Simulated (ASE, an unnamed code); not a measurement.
# Molecular dynamics of MgS(100) slab (72 atoms), part 2 of 2

How do the atoms of MgS(100) slab (72 atoms) move, and what local order do they keep?

unnamed code; Kohn-Sham DFT, LDA, PAW (set soft_2), plane waves.

The cell: 36 Mg and 36 S. Only the Γ point is sampled, in a cell whose shortest periodic width is 11 Å.

So far. Step 3 (Dynamics started at 300 K): Over the second half of 324 fs the temperature averages 241 K with swings of 36 K r.m.s. The conserved energy stays within 0.047 meV/atom, peak to peak. From first frame to last Mg has the largest mean square displacement, 0.029 Å² at the end; the farthest move is 0.30 Å. The mean temperature of 241 K lies well off the 300 K of the input: without a thermostat, part of the starting kinetic energy flows into potential energy (about half from a start near a minimum).

## (4) Distances and neighbours late in the run

The g(r) is a mean over the second half; what follows it is taken at the last frame.

Bonds before and after, by the cutoffs listed below:

```csv
pair,bonds before,bonds after,mean before (Å),mean after (Å),spread before (Å),spread after (Å)
Mg-S,198,198,2.600,2.590,0.028,0.094
```

Mean of 15 frames; normalised to the volume that the atoms fill. g(r), total and by pair (bins of 0.1 Å):

```csv
r (Å),total,Mg-Mg,Mg-S,S-S
2.25,0.00,0.00,0.00,0.00
2.35,0.14,0.00,0.29,0.00
2.45,1.64,0.00,3.27,0.00
2.55,4.25,0.00,8.51,0.00
2.65,3.56,0.00,7.12,0.00
2.75,1.06,0.00,2.11,0.00
2.85,0.19,0.00,0.37,0.00
2.95,0.03,0.00,0.06,0.00
3.05,0.00,0.01,0.00,0.00
3.15,0.01,0.05,0.00,0.00
3.25,0.08,0.31,0.00,0.00
3.35,0.28,1.10,0.00,0.03
3.45,0.77,2.52,0.00,0.56
3.55,1.90,4.41,0.00,3.21
3.65,3.33,5.56,0.00,7.75
3.75,2.36,3.88,0.00,5.57
3.85,0.87,1.46,0.00,2.02
3.95,0.25,0.61,0.00,0.40
4.05,0.05,0.20,0.00,0.01
4.15,0.02,0.03,0.02,0.00
4.25,0.15,0.00,0.31,0.00
4.35,0.68,0.00,1.36,0.00
4.45,1.51,0.00,3.02,0.00
4.55,1.14,0.00,2.28,0.00
4.65,0.41,0.00,0.82,0.00
4.75,0.06,0.00,0.12,0.00
4.85,0.01,0.04,0.00,0.01
4.95,0.10,0.26,0.00,0.14
5.05,0.36,0.71,0.00,0.73
5.15,0.87,1.79,0.00,1.71
5.25,0.81,1.62,0.00,1.60
5.35,0.27,0.45,0.01,0.59
5.45,0.14,0.07,0.18,0.12
5.55,0.38,0.01,0.75,0.03
5.65,1.09,0.00,2.18,0.00
5.75,2.07,0.00,4.14,0.00
5.85,2.20,0.00,4.40,0.00
5.95,0.92,0.04,1.81,0.00
6.05,0.35,0.33,0.51,0.04
6.15,0.56,1.46,0.18,0.43
6.25,1.34,3.09,0.05,2.17
6.35,1.71,2.94,0.01,3.88
6.45,1.18,1.98,0.00,2.73
6.55,0.43,0.66,0.00,1.08
```

Bonds by pair of elements; cutoffs follow the first minimum of g(r), held within bounds set by covalent radii, and pairs that aren't listed don't count as bonded:

```csv
pair A-B,cutoff (Å),bonds,mean length (Å),spread (Å),shortest (Å),B about A,A about B
Mg-S,3.23,198,2.59,0.094,2.37,5.5,5.5
```

How many atoms have how many bonded neighbours:

```csv
element,mean,5,6
Mg,5.5,18,18
S,5.5,18,18
```

Bond angles (no mean is given where the spread exceeds 20°):

```csv
angle,count,mean (°),spread (°)
S-Mg-S,450,-,-
Mg-S-Mg,450,-,-
```

Bond length by coordination (bonds to H left out):

```csv
element,coordination,atoms,mean bond length (Å)
Mg,5,18,2.58
Mg,6,18,2.60
S,5,18,2.61
S,6,18,2.57
```

First main peaks of g(r), for some of the pairs, lie near 3.63 Å (Mg-Mg), 2.58 Å (Mg-S) and 3.68 Å (S-S). Counting bonds as in the table, 50 % of Mg atoms have 5 and as many 6 and 50 % of S atoms have 5 and as many 6 bonded neighbours.

## (5) Single point at the last frame

The last frame is solved once more, with the analyses that the dynamics left out.

input.yaml

```yaml
crystal:
  lattice:
    - [11.03087, 0.0, 0.0]
    - [0.0, 11.03087, 0.0]
    - [0.0, 0.0, 21.8]
  atoms:
    - { symbol: Mg, position: [0.00259, 0.00893, 0.32517] }
    - { symbol: S, position: [0.18099, 0.16677, 0.32056] }
    - { symbol: Mg, position: [0.16583, 0.15637, 0.4422] }
    - { symbol: S, position: [0.00131, 0.33548, 0.4406] }
    [... 62 atom lines left out ...]
    - { symbol: Mg, position: [0.82992, 0.83164, 0.44006] }
    - { symbol: S, position: [0.67527, 0.99097, 0.44237] }
    - { symbol: Mg, position: [0.66915, 0.65934, 0.55656] }
    - { symbol: S, position: [0.8405, 0.82952, 0.56375] }
    - { symbol: Mg, position: [0.83202, 0.84413, 0.6723] }
    - { symbol: S, position: [0.66555, 0.00105, 0.67613] }
kpoints:
  mp_grid: { grid: [1, 1, 1] }
hamiltonian:
  xc: lda
scf:
  occupations: { method: fermi_dirac, width: 0.05 }
output:
  forces: true
  populations: true
  dos:
    method: { smearing: { sigma: 0.15 } }
    de: 0.1
    projected: { site_lists: { Mg: [Mg], S: [S] } }
  eigenvalues: true
  write_density: true
  write_potential: true
  volumetric_format: npy
  elf: true
```

The run is started by

```console
$ dft run input.yaml --threads 4 --pin off --max-ram 8192MiB --backend cpu --events-out ev --progress --plain --runs-dir out
```

Numbers of over 12 decimals in the logs are rounded to 6 here.

What it wrote:

```text
[...]
Crystal: 72 atoms, lattice volume = 2652.626 Å³
Basis set: ecut = 420 eV, 51813 PW (Γ)
Bands: 360, of which v1, the nominal top of the filled ones, is band 288 counted from 1 (287 counted from 0)
Symmetry: 1 space group operations
[...]
k-points: 1
[...]
SCF iter   1: F=—  HF=-99855.697009 eV  |F-HF|=—  |Δ(HF+E_count)|=         —  Δρ=4.32e-3  dr2=2.18e-1  ethr=1.77e-3  ⟨swp⟩=12.0  Hψ=1953  notcnv=0  defer=3
[...]
SCF iter   8: F=-99855.579651 eV  HF=-99855.579651 eV  |F-HF|=5.14e-8  |Δ(HF+E_count)|=   8.07e-8  Δρ=1.01e-6  dr2=8.54e-8  ethr=1.74e-11  ⟨swp⟩=22.0  Hψ=3224  notcnv=0
SCF 1 converged in 8 iterations: F = -99855.579651 eV  dr2 = 8.54e-8
[...]
WARN: The output density's exchange-correlation potential varies sharply where the density is thin. Do not read a vacuum level from v_tot or v_xc, or from such a field of the output density. On a cell that repeats whose density bears no net charge and no dipole along the vacuum's axis use v_es (v_loc + v_h of the components); [...]
SCF converged after 8 iterations
Free energy (F): -99855.579651 eV
[...]
Internal energy: -99855.579651 eV  (E = F + TS)
E sigma→0 (E₀):  -99855.579651 eV
Fermi energy:    1.647728 eV
[...]
--- Forces (eV/Å), atoms counted from 1 ---
  atom   1  Mg     0.06031226    -0.04918317     0.39060008
  atom   2  S     -0.20207910    -0.08332904     0.24128570
  atom   3  Mg     0.01707236     0.37739692    -0.13625510
  atom   4  S     -0.02201131    -0.16363644     0.19340051
  atom   5  Mg     0.34713144     0.04989218    -0.36810419
  atom   6  S      0.04996948    -0.25785011    -0.60225681
  atom   7  Mg    -0.22136757     0.40559973    -0.28189200
  atom   8  S     -0.17487571     0.20757158    -0.15456044
  atom   9  Mg    -0.34837375    -0.52336075     0.20712001
  atom  10  S      0.69435018     0.09690651     0.09624456
  atom  11  Mg     0.16061950    -0.07094011    -0.12126908
  atom  12  S     -0.53436757     0.16723664    -0.01380635
  atom  13  Mg    -0.31566984    -0.28107031     0.70838706
  atom  14  S      0.25523806     0.30295745    -0.16912701
[...]
atom  71  Mg    -0.14070963    -0.32338053     0.18591509
  atom  72  S     -0.06300821     0.13140269     0.04518666
  max |Σ_I F_I| component: 4.81e-4 eV/Å
--- Band table (eV) ---
[...]
--- Löwdin populations: 72 sites ---
  site symbol       q [e]
     0     Mg      8.5596
     1      S      7.2653
     2     Mg      8.5787
[...]
71      S      7.2738
  spilling = 0.009509 (of n_electrons = 576.000000)
```

Elapsed: 31 s, on 4 threads of Arm Neoverse V2, shared host; peak memory 2.5 GiB; 2 min of CPU time.

The program notes that the exchange-correlation potential is rough where the density is thin.

Numbers from this run:

```yaml
free_energy: -99855.5797 eV
free_energy_per_atom: -1386.8831 eV/atom
scf_cycles: 8
r_m_s_force_component: 0.3388 eV/Å
longest_force: 1.274 eV/Å
fermi_energy: 1.648 eV
spacing_of_highest_filled_and_lowest_empty_level: 2.803 eV
potential_in_mid_vacuum_over_the_fermi_level: 3.926 eV
potential_4p5_a_over_the_upper_face: 3.943 eV
potential_4p5_a_under_the_lower_face: 3.909 eV
spilling_of_the_projection: 0.009509
```

Neighbours are counted within 3.23 Å (Mg-S), the cutoffs taken from the dynamics.

Length of the force by element and coordination:

```csv
element,coordination,atoms,mean length of the force (eV/Å),spread,least,most
Mg,all,36,0.580,0.218,0.213,1.13
Mg,5,18,0.487,0.119,0.245,0.672
Mg,6,18,0.672,0.252,0.213,1.13
S,all,36,0.490,0.255,0.153,1.27
S,5,18,0.386,0.151,0.153,0.708
S,6,18,0.594,0.293,0.254,1.27
```

Löwdin charges by element and coordination (they lack the spilled electrons, 0.076 e an atom on average):

```csv
element,coordination,atoms,mean charge (e),spread,least,most
Mg,all,36,1.43,0.0092,1.42,1.45
Mg,5,18,1.44,0.0038,1.44,1.45
Mg,6,18,1.43,0.0032,1.42,1.43
S,all,36,-1.28,0.011,-1.3,-1.26
S,5,18,-1.27,0.0053,-1.28,-1.26
S,6,18,-1.29,0.0044,-1.3,-1.28
```

States in the cell by windows of 1 eV, zero at the Fermi level; the larger projections on atomic orbitals stand beside the total:

```csv
from (eV),to (eV),total,S p,Mg s
-10,-7,0.0,0.0,0.0
-7,-6,2.9,2.2,0.6
-6,-5,44.6,36.0,6.6
-5,-4,39.4,33.2,4.0
-4,-3,37.9,35.5,1.0
-3,-2,64.2,61.6,0.6
-2,-1,26.9,26.3,0.1
-1,1,0.0,0.0,0.0
1,2,9.2,0.8,5.5
2,3,44.8,4.3,18.6
3,4,40.5,2.6,7.6
```

Between -26 and -10 eV lie 72 more states.

The stored curve holds about 288 of the 576 electrons; the rest, give or take the few that broadening carries across the Fermi level, lie in deeper levels below its range.

The levels nearest the highest filled one (over half full), pooled over k-points and spins:

```csv
level less the highest filled one (eV),occupation
-0.255,2
-0.239,2
-0.193,2
-0.168,2
-0.118,2
0,2
2.80,0
2.96,0
3.38,0
3.42,0
3.45,0
3.47,0
```

Planar average of the electrostatic potential energy along the normal, with the Fermi level as zero, after a running mean with a triangular window 4 Å wide at its base:

```csv
height (Å),potential energy (eV)
0.0,3.93
0.6,3.92
1.3,3.92
1.9,3.91
2.5,3.91
3.1,3.90
3.8,3.84
4.4,3.58
4.9,2.59
5.5,0.50
6.2,-2.70
6.8,-4.62
7.4,-5.10
8.0,-4.86
8.7,-4.92
9.3,-5.32
9.9,-5.50
10.5,-5.28
11.2,-5.19
11.8,-5.36
12.4,-5.35
12.9,-5.04
13.7,-4.90
14.2,-5.05
14.8,-4.74
15.4,-3.04
16.1,0.10
16.7,2.34
17.3,3.53
17.9,3.87
18.6,3.94
19.2,3.94
19.8,3.94
20.3,3.93
21.1,3.93
21.7,3.93
```

Electrostatic potential energy in the ca plane at fractional y = 0.001, with atoms of Mg and S within 0.2 Å of it. With pseudopotentials it is smooth inside the atoms' cores, unlike the true potential.

Values in eV, 13 rows by 16 columns, each cell a mean:
```
  6   6   6   5   5   3 -10 -24  -1 -23 -16  -2 -29  -7 -16 -21
  6   6   6   6   6   5   3   2   4   2   3   4   1   3   3   3
  6   6   6   6   6   5   4   3   4   3   3   3   1   4   3   4
  6   6   6   6   5   4  -3 -15  -1 -22 -15 -11 -29  -1 -14 -15
  6   6   6   5   5   3 -13 -41  -7 -27 -19 -12 -31  -1 -24 -25
  6   6   6   6   5   5  -1 -10   1   0   2   2   0   4   0  -1
  6   6   6   6   5   5   4   3   4   4   4   4   3   5   4   4
  6   6   6   6   5   4   0  -9   1  -8  -5  -3 -14   1  -5  -3
  6   6   6   6   5   4 -11 -41  -8 -30 -23 -16 -40  -4 -28 -23
  6   6   6   6   5   4  -2 -16  -1 -11  -6  -1 -10   2 -12  -8
  6   6   6   6   6   5   4   3   4   3   4   4   4   5   4   4
  6   6   6   6   5   5   1  -2   3   1   2   3  -1   3   2   1
  6   6   6   5   5   3 -16 -34  -3 -26 -18  -4 -35  -9 -20 -26
```
Columns run along c (16.0 Å, from fractional 0.00 to 0.73 of the cell; values clipped at the 3rd and 97th percentile), rows up along a (11.0 Å). Atoms in or near the plane, at fractional coordinates: Mg at (0.33, 0.00), Mg at (0.57, 0.00), S at (0.44, 0.99), S at (0.68, 0.00), Mg at (0.33, 0.33), Mg at (0.55, 0.34), S at (0.44, 0.33), S at (0.67, 0.33), Mg at (0.33, 0.65), Mg at (0.55, 0.68), S at (0.44, 0.68), S at (0.68, 0.67).

ELF in the ca plane at fractional y = 0.001, with atoms of Mg and S within 0.2 Å of it. It is the smooth field of the valence electrons, not physical close to the nuclei.

Values, 13 rows by 16 columns, each cell a mean:
```
0.00 0.00 0.00 0.00 0.00 0.03 0.11 0.22 0.45 0.67 0.74 0.27 0.26 0.30 0.74 0.71
0.00 0.00 0.00 0.00 0.00 0.03 0.08 0.07 0.12 0.45 0.38 0.08 0.08 0.09 0.39 0.49
0.00 0.00 0.00 0.00 0.00 0.02 0.07 0.08 0.11 0.40 0.34 0.08 0.08 0.08 0.33 0.39
0.00 0.00 0.00 0.00 0.00 0.02 0.06 0.15 0.44 0.70 0.75 0.26 0.27 0.34 0.75 0.77
0.00 0.00 0.00 0.00 0.00 0.02 0.14 0.35 0.44 0.62 0.73 0.29 0.28 0.42 0.65 0.61
0.00 0.00 0.00 0.00 0.00 0.04 0.08 0.12 0.17 0.61 0.53 0.11 0.07 0.16 0.62 0.71
0.00 0.00 0.00 0.00 0.00 0.03 0.10 0.11 0.06 0.18 0.15 0.06 0.09 0.05 0.15 0.19
0.00 0.00 0.00 0.00 0.00 0.03 0.07 0.11 0.30 0.76 0.71 0.17 0.15 0.26 0.73 0.76
0.00 0.00 0.00 0.00 0.00 0.02 0.12 0.36 0.46 0.51 0.68 0.33 0.34 0.48 0.54 0.65
0.00 0.00 0.00 0.00 0.00 0.03 0.07 0.16 0.31 0.76 0.73 0.18 0.11 0.33 0.76 0.79
0.00 0.00 0.00 0.00 0.00 0.03 0.09 0.09 0.06 0.24 0.19 0.05 0.08 0.06 0.23 0.27
0.00 0.00 0.00 0.00 0.00 0.03 0.08 0.07 0.19 0.59 0.50 0.10 0.07 0.12 0.51 0.63
0.00 0.00 0.00 0.00 0.00 0.02 0.16 0.30 0.47 0.62 0.73 0.31 0.31 0.34 0.71 0.62
```
Columns run along c (16.0 Å, from fractional 0.00 to 0.73 of the cell), rows up along a (11.0 Å). Atoms in or near the plane, at fractional coordinates: Mg at (0.33, 0.00), Mg at (0.57, 0.00), S at (0.44, 0.99), S at (0.68, 0.00), Mg at (0.33, 0.33), Mg at (0.55, 0.34), S at (0.44, 0.33), S at (0.67, 0.33), Mg at (0.33, 0.65), Mg at (0.55, 0.68), S at (0.44, 0.68), S at (0.68, 0.67).

Mean Löwdin charges: Mg +1.43, S -1.28 e (they miss 0.95 % of the electrons, so they add up to more than the cell's charge). The largest share in the top eV of filled states is S p (99 % of the projected weight), and in the lowest eV of empty states Mg s (76 % of the projected weight). The potential stands 5.35 eV above the highest filled level over the upper face and 5.31 eV under the lower one, a reading of the ionisation potential at this level on the run's k-points, but a rough one: there is no dipole correction, and the values are taken inside the vacuum, not at the faces.

The surroundings of Mg25, picked at random, nearest first, numbered as they follow in the input and with coordinates relative to it.

```csv
atom,x,y,z,distance (Å),bonds,Löwdin charge (e),Fx,Fy,Fz (eV/Å)
Mg25,0.00,0.00,0.00,0.00,5,1.44,0.21,0.33,-0.34
S44,0.05,0.07,2.41,2.41,6,-1.29,0.37,0.21,0.11
S18,-1.82,-1.71,-0.23,2.51,5,-1.28,0.31,0.15,0.04
S2,-1.64,1.99,-0.25,2.59,5,-1.27,-0.20,-0.08,0.24
S42,1.94,-1.81,-0.13,2.66,5,-1.28,-0.31,0.06,-0.13
S26,1.99,1.96,-0.09,2.80,5,-1.27,-0.31,-0.19,0.04
Mg19,-1.76,-1.59,2.41,3.38,6,1.43,-0.52,-0.52,-0.15
Mg49,3.52,0.06,-0.03,3.52,5,1.44,0.52,0.22,-0.07
Mg3,-1.81,1.87,2.40,3.54,6,1.42,0.02,0.38,-0.14
Mg43,1.94,-1.79,2.47,3.62,6,1.43,-0.06,0.09,-0.23
Mg1,-3.61,0.25,-0.15,3.62,5,1.44,0.06,-0.05,0.39
Mg41,0.04,-3.76,-0.11,3.76,5,1.44,0.06,0.43,-0.01
Mg27,2.00,1.95,2.54,3.77,6,1.43,-0.28,0.13,-1.09
```

The column of bonds counts only the pairs Mg-S within 3.23 Å; other neighbours, such as metal atoms beside each other in a compound, aren't counted, and periodic images can show an atom twice.

## (6) Results

- mean temperature, second half: 240.6 K
- temperature swing, second half: 36.4 K
- slope of the conserved energy against time, by least squares: 0.0038 meV/atom/ps
- free energy per atom: -1386.8831 eV/atom
- r.m.s. force component: 0.3388 eV/Å
- gap (highest filled to lowest empty level): 2.803 eV
- potential in mid-vacuum, over the Fermi level: 3.926 eV
- wall time of the 3 DFT runs: 26 min

What this shows: Over the second half of 324 fs the temperature averages 241 K with swings of 36 K r.m.s. The conserved energy stays within 0.047 meV/atom, peak to peak. The mean temperature of 241 K lies well off the 300 K of the input: without a thermostat, part of the starting kinetic energy flows into potential energy (about half from a start near a minimum). The run spans 0.32 ps, too short for its means to be equilibrium values. Counting bonds as in the table, 50 % of Mg atoms have 5 and as many 6 and 50 % of S atoms have 5 and as many 6 bonded neighbours. The highest filled and lowest empty levels differ by 2.80 eV at Γ alone; the mesh holds the band edges only if they fold onto it, so the gap at this level can be narrower or closed, and states at the surface or the caps may set it. The potential stands 5.35 eV above the highest filled level over the upper face and 5.31 eV under the lower one, a reading of the ionisation potential at this level on the run's k-points, but a rough one: there is no dipole correction, and the values are taken inside the vacuum, not at the faces.

[Logs are printed without paths, hosts, clocks, repeated set-up lines and the standing remarks that a program may print on its own settings, such as how far it seeks lower states.]

[Hosts, paths, dates, database ids (printed as entryN), source tags and the programs' standing remarks are cut or masked in the printed files.]
